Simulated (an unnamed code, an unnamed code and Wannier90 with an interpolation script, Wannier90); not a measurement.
# From a coarse GW mesh to bands everywhere: PtSe2 (1T monolayer), part 2 of 3

Wanted: quasiparticle gap and band widths of PtSe2 (1T monolayer) over the whole zone.

unnamed code; PBEsol, Wannier functions and G0W0, plane waves, PAW. Known limits of the many-body steps: not at the basis limit; no spin polarisation; d states lean on the start; no spin-orbit coupling.

So far. Step 2 (PBEsol bands): The gap is indirect, with the least direct gap 0.17 eV higher.

## 4. Wannier functions by Wannier90 (Pt:5d Se:4p) on 24×24×1

Localised functions give a small Hamiltonian that interpolates between mesh points at no cost.

This step: maximally localised Wannier functions from the overlaps of PBEsol states (plane waves, PAW).

w.win reads:

```
num_iter = 1200
conv_tol = 1.0e-8
conv_window = 5
dis_num_iter = 4000
dis_conv_tol = 1.0e-8
dis_mix_ratio = 0.7
write_hr = true
use_ws_distance = false
num_print_cycles = 50
! dft wannier90 interface
! projections by site (counted from 0) and shell: 0 5D, 1 4P, 2 4P
! states of the run's bands (counted from 1): 1-28
num_bands = 28
num_wann  = 11
dis_win_min = -12.18
dis_win_max = -0.82
dis_froz_min = -12.18
dis_froz_max = -3.82
guiding_centres = true
shell_list = 5 1

begin unit_cell_cart
Ang
       3.7030638203991595                      0.0                      0.0
      -1.8515319101995797        3.206947340300728                      0.0
                      0.0                      0.0                     28.4
end unit_cell_cart

begin atoms_frac
Pt                       0.0                      0.0                      0.5
Se        0.3333333333333333       0.6666666666666666             0.5455047989
Se        0.6666666666666666       0.3333333333333333             0.4544952011
end atoms_frac

mp_grid = 24 24 1

[... the mesh's points ...]
```

The run is started by

```console
$ OMP_NUM_THREADS=1 mpirun -n 8 wannier90.x w > wannier90.x.log
```

Numbers of over 12 decimals in the logs are rounded to 6 here.

The program printed:

```text
TEM
                                    ------

                              Lattice Vectors (Ang)
                    a_1     3.703064   0.000000   0.000000
                    a_2    -1.851532   3.206947   0.000000
                    a_3     0.000000   0.000000  28.400000

                   Unit Cell Volume:     337.26507  (Ang^3)

                        Reciprocal-Space Vectors (Ang^-1)
                    b_1     1.696753   0.979621  -0.000000
                    b_2     0.000000   1.959242   0.000000
                    b_3     0.000000  -0.000000   0.221239

 *----------------------------------------------------------------------------*
 |   Site       Fractional Coordinate          Cartesian Coordinate (Ang)     |
 +----------------------------------------------------------------------------+
 | pt   1   0.00000   0.00000   0.50000   |    0.00000   0.00000  14.20000    |
 | se   1   0.33333   0.66667   0.54550   |    0.00000   2.13796  15.49234    |
 | se   2   0.66667   0.33333   0.45450   |    1.85153   1.06898  12.90766    |
 *----------------------------------------------------------------------------*
                                ------------
                                K-POINT GRID
                                ------------

             Grid size = 24 x 24 x  1      Total points =  576

 *---------------------------------- MAIN ------------------------------------*
 |  Number of Wannier Functions               :                11             |
 |  Number of Objective Wannier Functions     :                11             |
 |  Number of input Bloch states              :                28             |
 |  Output verbosity (1=low, 5=high)          :                 1             |
 |  Timing Level (1=low, 5=high)              :                 1             |
 |  Optimisation (0=memory, 3=speed)          :                 3             |
 |  Length Unit                               :               Ang             |
 |  Post-processing setup (write *.nnkp)      :                 F             |
 |  Using Gamma-only branch of algorithms     :                 F             |
 *----------------------------------------------------------------------------*
 *------------------------------- WANNIERISE ---------------------------------*
 |  Total number of iterations                :              1200             |
 |  Number of CG steps before reset           :                 5             |
 |  Trial step length for line search         :             2.000             |
 |  Convergence tolerence                     :         0.100E-07             |
 |  Convergence window                        :                 5             |
 |  Iterations between writing output         :                50             |
 |  Iterations between backing up to disk     :               100             |
 |  Write r^2_nm to file                      :                 F             |
 |  Write xyz WF centres to file              :                 F             |
 |  Write on-site energies <0n|H|0n> to file  :                 F             |
 |  Use guiding centre to control phases      :                 T             |
 |  Use phases for initial projections        :                 F             |
 |  Iterations before starting guiding centres:                 0             |
 |  Iterations between using guiding centres  :                 1             |
 *----------------------------------------------------------------------------*
 *------------------------------- DISENTANGLE --------------------------------*
 |  Using band disentanglement                :                 T             |
 |  Total number of iterations                :              4000             |
 |  Mixing ratio                              :             0.700             |
 |  Convergence tolerence                     :         1.000E-08             |
 |  Convergence window                        :                 3             |
 *----------------------------------------------------------------------------*
 *-------------------------------- PLOTTING ----------------------------------*
 |  Plotting Hamiltonian in WF basis          :                 T             |
 *----------------------------------------------------------------------------*

 *---------------------------------- K-MESH ----------------------------------*
 +----------------------------------------------------------------------------+
 |                    Distance to Nearest-Neighbour Shells                    |
 |                    ------------------------------------                    |
 |          Shell             Distance (Ang^-1)          Multiplicity         |
 |          -----             -----------------          ------------         |
 |             1                   0.081635                      6            |
 |             2                   0.141396                      6            |
 |             3                   0.163270                      6            |
 |             4                   0.215986                     12            |
 |             5                   0.221239                      2            |
 |             6                   0.235820                     12            |
 |             7                   0.244905                      6            |
[...]
<<< Disentanglement convergence criteria satisfied >>>

        Final Omega_I    19.09398766 (Ang^2)

 +----------------------------------------------------------------------------+

 Writing checkpoint file w.chk... done

 *------------------------------- WANNIERISE ---------------------------------*
 +--------------------------------------------------------------------+<-- CONV
 | Iter  Delta Spread     RMS Gradient      Spread (Ang^2)      Time  |<-- CONV
 +--------------------------------------------------------------------+<-- CONV

 ------------------------------------------------------------------------------
 Initial State
  WF centre and spread    1  (  0.000000, -0.000000, 14.200000 )     1.05862914
  WF centre and spread    2  ( -0.000000,  0.000000, 14.200000 )     1.24534651
  WF centre and spread    3  ( -0.000000,  0.000000, 14.200000 )     1.24534651
  WF centre and spread    4  (  0.000000, -0.000000, 14.200000 )     1.30722993
  WF centre and spread    5  ( -0.000000,  0.000000, 14.200000 )     1.30722993
  WF centre and spread    6  ( -0.000000,  2.137965, 15.573078 )     2.09447125
  WF centre and spread    7  (  0.000000,  2.208763, 15.381536 )     2.46245706
  WF centre and spread    8  (  0.000000,  2.066998, 15.381536 )     2.46247585
  WF centre and spread    9  (  1.851532,  1.068982, 12.826922 )     2.09447125
  WF centre and spread   10  (  1.851532,  0.998184, 13.018464 )     2.46245706
[...]
Sum of centres and spreads (  5.554596,  9.620842,156.200000 )    20.20259033

      0     0.202E+02     0.0000000000       20.2025903299       0.26  <-- CONV
        O_D=      0.0164474 O_OD=      1.0921552 O_TOT=     20.2025903 <-- SPRD
 ------------------------------------------------------------------------------
 Cycle:      1
  WF centre and spread    1  (  0.000000, -0.000000,-14.200000 )     1.05780554
[...]
WF centre and spread    4  (  0.000000, -0.000000,-14.200000 )     1.30845317
  WF centre and spread    5  ( -0.000000,  0.000000,-14.200000 )     1.30840739
  WF centre and spread    6  ( -0.000000,  2.137962,-12.826232 )     2.08976166
  WF centre and spread    7  (  0.000000,  2.208857,-13.018763 )     2.45251245
  WF centre and spread    8  (  0.000000,  2.066873,-13.018765 )     2.45245880
[...]
Sum of centres and spreads (  5.554596,  9.620842,-14.200000 )    20.15889381

      1    -0.437E-01     0.1499637741       20.1588938087       0.28  <-- CONV
        O_D=      0.0134370 O_OD=      1.0514691 O_TOT=     20.1588938 <-- SPRD
 Delta: O_D= -0.3010436E-02 O_OD= -0.4068608E-01 O_TOT= -0.4369652E-01 <-- DLTA
 ------------------------------------------------------------------------------
 Cycle:     50
  WF centre and spread    1  (  0.000000, -0.000000,-14.200000 )     1.05659998
[...]
WF centre and spread    4  (  0.000000, -0.000000,-14.200000 )     1.36036436
  WF centre and spread    5  ( -0.000000,  0.000000,-14.200000 )     1.36039676
  WF centre and spread    6  ( -0.000000,  2.137953,-12.820408 )     2.05051423
[...]
Sum of centres and spreads (  5.554596,  9.620842,-14.200000 )    19.96371558

     50    -0.338E-05     0.0033332342       19.9637155836       0.78  <-- CONV
        O_D=      0.0097285 O_OD=      0.8599995 O_TOT=     19.9637156 <-- SPRD
 Delta: O_D= -0.2896448E-08 O_OD= -0.3373418E-05 O_TOT= -0.3376315E-05 <-- DLTA
 ------------------------------------------------------------------------------
 Cycle:    100
[...]
Sum of centres and spreads (  5.554596,  9.620842,-14.200000 )    19.96367923

    100    -0.987E-08     0.0001348482       19.9636792288       1.29  <-- CONV
        O_D=      0.0097346 O_OD=      0.8599569 O_TOT=     19.9636792 <-- SPRD
 Delta: O_D=  0.1437538E-07 O_OD= -0.2424392E-07 O_TOT= -0.9868550E-08 <-- DLTA
 ------------------------------------------------------------------------------

             <<<     Delta < 1.000E-08  over  5 iterations     >>>
             <<< Wannierisation convergence criteria satisfied >>>

 Final State
[...]
WF centre and spread    2  ( -0.000000,  0.000000, 14.200000 )     1.32151714
  WF centre and spread    3  ( -0.000000,  0.000000, 14.200000 )     1.31985366
  WF centre and spread    4  (  0.000000, -0.000000,-14.200000 )     1.36126794
  WF centre and spread    5  ( -0.000000,  0.000000,-14.200000 )     1.36127215
  WF centre and spread    6  ( -0.000000,  2.137953,-12.820389 )     2.05027426
  WF centre and spread    7  (  0.000000,  2.210759,-13.022329 )     2.36069324
  WF centre and spread    8  ( -0.000000,  2.065014,-13.022307 )     2.36065387
  WF centre and spread    9  (  1.851532,  1.068994, 12.820389 )     2.05027426
  WF centre and spread   10  (  1.851532,  0.996188, 13.022329 )     2.36069324
  WF centre and spread   11  (  1.851532,  1.141934, 13.022307 )     2.36065387
  Sum of centres and spreads (  5.554596,  9.620842,-14.200000 )    19.96367921

         Spreads (Ang^2)       Omega I      =    19.093987659
        ================       Omega D      =     0.009734660
                               Omega OD     =     0.859956893
    Final Spread (Ang^2)       Omega Total  =    19.963679213
 ------------------------------------------------------------------------------

 Writing checkpoint file w.chk... done

 *---------------------------------------------------------------------------*
 |                               PLOTTING                                    |
 *---------------------------------------------------------------------------*

 All done: wannier90 exiting
```

This step gave:

* gauge-invariant spread: 19.09 Å²
* diagonal spread: 0.009735 Å²
* off-diagonal spread: 0.8600 Å²
* total spread: 19.96 Å²
* disentanglement steps: 53
* r.m.s. interpolation error: 4.45e-5 eV
* r.m.s. error near the gap: 3.72e-5 eV

Near the gap the model misses directly solved bands by 0.0 meV r.m.s. and by 0 meV at most in the window tested. This tests the starting bands, not the corrections carried with them.

Wannier functions, by row:

| function | x (Å) | y (Å) | z (Å) | spread (Å²) | nearest atom | distance (Å) |
| --- | --- | --- | --- | --- | --- | --- |
| 1 | 0 | 0 | -14.2 | 1.057 | Pt1 | 0 |
| 2 | 0 | 0 | 14.2 | 1.322 | Pt1 | 0 |
| 3 | 0 | 0 | 14.2 | 1.32 | Pt1 | 0 |
| 4 | 0 | 0 | -14.2 | 1.361 | Pt1 | 0 |
| 5 | 0 | 0 | -14.2 | 1.361 | Pt1 | 0 |
| 6 | 0 | 2.138 | -12.82 | 2.05 | Se2 | 0.087 |
| 7 | 0 | 2.211 | -13.02 | 2.361 | Se2 | 0.136 |
| 8 | 0 | 2.065 | -13.02 | 2.361 | Se2 | 0.136 |
| 9 | 1.852 | 1.069 | 12.82 | 2.05 | Se3 | 0.087 |
| 10 | 1.852 | 0.996 | 13.02 | 2.361 | Se3 | 0.136 |
| 11 | 1.852 | 1.142 | 13.02 | 2.361 | Se3 | 0.136 |

Frozen up to 1.92 eV; above it the model need not follow the bands. Electronic bands along the path, in eV, zero at the valence-band top:

| point | band 22 | band 23 | band 24 | band 25 | band 26 | band 27 |
| --- | --- | --- | --- | --- | --- | --- |
| Γ | -1.22 | -0.61 | 0.00 | 0.00 | 3.09 | 3.09 |
| halfway | -2.26 | -0.59 | -0.37 | -0.20 | 1.42 | 2.66 |
| M | -2.35 | -1.99 | -1.90 | -1.43 | 2.50 | 2.83 |
| halfway | -2.43 | -2.35 | -1.23 | -0.98 | 2.00 | 2.32 |
| K | -2.60 | -2.30 | -0.98 | -0.98 | 1.85 | 1.85 |
| halfway | -2.30 | -0.88 | -0.71 | -0.02 | 1.80 | 1.90 |
| Γ | -1.22 | -0.61 | 0.00 | 0.00 | 3.09 | 3.09 |

The same for Kohn-Sham, solved directly:

| point | band 22 | band 23 | band 24 | band 25 | band 26 | band 27 |
| --- | --- | --- | --- | --- | --- | --- |
| Γ | -1.22 | -0.61 | 0.00 | 0.00 | 3.09 | 3.09 |
| M | -2.35 | -1.99 | -1.90 | -1.43 | 2.50 | 2.83 |
| K | -2.60 | -2.30 | -0.98 | -0.98 | 1.85 | 1.85 |
| Γ | -1.22 | -0.61 | 0.00 | 0.00 | 3.09 | 3.09 |

## 5. G0W0 at every point of the mesh: 12×12×1 mesh, 547 empty bands, screening to 80 eV

G0W0 replaces the xc potential by the self-energy, built once from these orbitals. Only a window of levels is corrected, while the sums run over the empty bands that the input names.

This step: G0W0 on PBEsol, plane waves, PAW.

input.yaml reads:

```yaml
crystal:
  lattice:
    - [3.7030638204, 0.0, 0.0]
    - [-1.8515319102, 3.2069473403, 0.0]
    - [0.0, 0.0, 28.4]
  atoms:
    - { symbol: Pt, position: [0.0, 0.0, 0.5] }
    - { symbol: Se, position: [0.3333333333, 0.6666666667, 0.5455047989] }
    - { symbol: Se, position: [0.6666666667, 0.3333333333, 0.4544952011] }
  periodic: [true, true, false]
kpoints:
  mp_grid: { grid: [12, 12, 1] }
hamiltonian:
  xc: pbesol
scf:
  occupations: { method: fixed }
gw:
  n_empty_bands: 547
  ecut_chi: 80.0
  qp_bands: [v9, c2]
  screening: { model: contour_deformation }
```

The run is started by

```console
$ dft run input.yaml --threads 12 --pin off --max-ram 22118MiB --backend cpu --events-out ev --progress --plain --runs-dir out
```

The program printed:

```text
[...]
Crystal: 3 atoms, lattice volume = 337.265 Å³
Basis set: ecut = 420 eV, 6635 PW (Γ)
Bands: 30, of which v1, the nominal top of the filled ones, is band 25 counted from 1 (24 counted from 0)
Symmetry: 12 space group operations
[...]
k-points: 19 of 144
[...]
SCF iter   1: F=—  HF=-23233.348851 eV  |F-HF|=—  |Δ(HF+E_count)|=         —  Δρ=1.52e-3  dr2=6.68e-3  ethr=1.77e-3  ⟨swp⟩=6.8  Hψ=2520  notcnv=0  defer=57
[...]
SCF iter   6: F=-23233.341398 eV  HF=-23233.341397 eV  |F-HF|=3.08e-7  |Δ(HF+E_count)|=   3.02e-6  Δρ=5.44e-6  dr2=8.88e-8  ethr=2.00e-10  ⟨swp⟩=18.9  Hψ=4087  notcnv=0
SCF 1 converged in 6 iterations: F = -23233.341398 eV  dr2 = 8.88e-8
[...]
G₀W₀ screening: q 1/19
[... further progress lines ...]
SCF converged after 6 iterations
Free energy (F): -23233.341398 eV
[...]
Internal energy: -23233.341398 eV  (E = F + TS)
E sigma→0 (E₀):  -23233.341398 eV
Fermi energy:    -5.741358 eV
[...]
--- Band table (eV; the first three rows and the last of 19) ---
  k-point 0: bands = [... 21 lower, -6.9589, -6.3530, -5.7448, -5.7448, -2.6490, -2.6490, -1.0967 (-1.0969°), -0.5036, ... 1 higher]
  k-point 1: bands = [... 21 lower, -7.2258, -6.2135, -5.7840, -5.7414, -3.1818, -2.7722, -0.8285 (-0.8289°), -0.2996, ... 1 higher]
  k-point 2: bands = [... 21 lower, -7.7126, -5.9527, -5.8916, -5.8179, -4.0514, -2.9913, -0.2711 (-0.2726°), 0.0169, ... 1 higher]
  k-point 18: bands = [... 21 lower, -8.3452, -8.0439, -6.7208, -6.7208, -3.8926, -3.8926, 0.4870, 2.5053, ... 1 higher]
  ° read free of the cell's end (the report's vacuum.weakly_bound_levels)
--- G₀W₀: contour deformation, 7 samples at zero and on the imaginary axis and 5 off it, 144 q-points, 547 empty bands' worth ---
  eigenvalues of the whole cell's RPA ε∞ on this k-mesh (on a slab, of 1 + 4πα/V) = 1.1631, 4.2376, 4.2376; static W/v taken at q = 0 is 0.477627
  bands read: the sum over 572 bands ends inside a degenerate multiplet in 1 slot, whose members it reads at an even weight; the widest, k=18: bands 572 to 573 (counted from 1) at 1/2 each
    ik  band        ε_KS         Σx   Σc(E_QP)       V_xc       Z   E_QP_lin       E_QP  E_QP is
     0    17    -11.0175   -25.2512     4.1677   -20.8507  0.6548   -11.2540   -11.2502  root
     0    18    -11.0175   -25.2512     4.1677   -20.8507  0.6548   -11.2540   -11.2502  root
     0    19    -10.9472   -22.1737     4.6928   -17.1361  0.6492   -11.3012   -11.2920  root
     0    20     -8.6806   -29.2156     4.7328   -24.2452  0.6606    -8.9184    -8.9181  root
     0    21     -8.6806   -29.2156     4.7328   -24.2452  0.6606    -8.9184    -8.9181  root
     0    22     -6.9589   -25.1043     3.5022   -21.3379  0.6642    -7.2289    -7.2231  root
     0    23     -6.3530   -15.6672     1.4994   -13.7580  0.6875    -6.7732    -6.7628  root
     0    24     -5.7448   -17.7177     1.1521   -16.2447  0.7155    -6.0697    -6.0657  root
     0    25     -5.7448   -17.7177     1.1521   -16.2447  0.7155    -6.0697    -6.0657  root
     0    26     -2.6490   -17.0582    -3.0986   -20.7406  0.6761    -2.0430    -2.0651  root
     0    27     -2.6490   -17.0582    -3.0986   -20.7406  0.6761    -2.0430    -2.0651  root
     1    17    -11.0290   -24.8846     4.1887   -20.4490  0.6514   -11.2801   -11.2759  root
     1    18    -10.9700   -25.2527     4.1325   -20.8872  0.6548   -11.2066   -11.2030  root
     1    19    -10.8716   -22.2076     4.6541   -17.2088  0.6299   -11.2158   -11.2164  root
[...]
18    23     -8.0439   -16.9745     2.1602   -14.3841  0.7083    -8.4914    -8.4742  root
    18    24     -6.7208   -25.1855     3.3308   -21.5347  0.6881    -7.0464    -7.0406  root
    18    25     -6.7208   -25.1855     3.3308   -21.5347  0.6881    -7.0464    -7.0406  root
    18    26     -3.8926   -15.7065    -2.9758   -19.2624  0.7107    -3.2970    -3.3126  root
    18    27     -3.8926   -15.7065    -2.9758   -19.2624  0.7107    -3.2970    -3.3126  root
```

Run time: 30 min. Hardware: 12 threads; peak memory 8.9 GiB; 5.7 h of CPU time.

Numbers from this step:

- bands summed: 572
- plane waves in the screening matrix: 551
- q-points in the mesh: 144
- G0W0 gap on the mesh: 2.289 eV
- k of the valence top: 0, 0.08333, 0
- k of the conduction bottom: 0, 0.25, 0
- starting gap on the mesh: 1.425 eV
- Z at the valence top: 0.7160
- Z at the conduction bottom: 0.7256
- least direct G0W0 gap on the computed points: 2.551 eV

The gap on the mesh goes from 1.42 eV to 2.29 eV, a correction of +0.86 eV. Between the two edge states, bare exchange in place of the xc potential would open the gap by 4.58 eV, and correlation takes back 3.72 eV.

(Continued in part 3 of 3.)

[Paths, hosts, dates, memory and timing lines, banners, echoed tables and standing remarks are left out of the program output.]

[Logs are printed without paths, hosts, clocks, repeated set-up lines and the standing remarks that a program may print on its own settings, such as how far it seeks lower states.]

[Runs of the session that timed out or met a known fault of the program may be left out.]

[Hosts, paths, dates, database ids (printed as entryN), source tags and the programs' standing remarks are cut or masked in the printed files.]
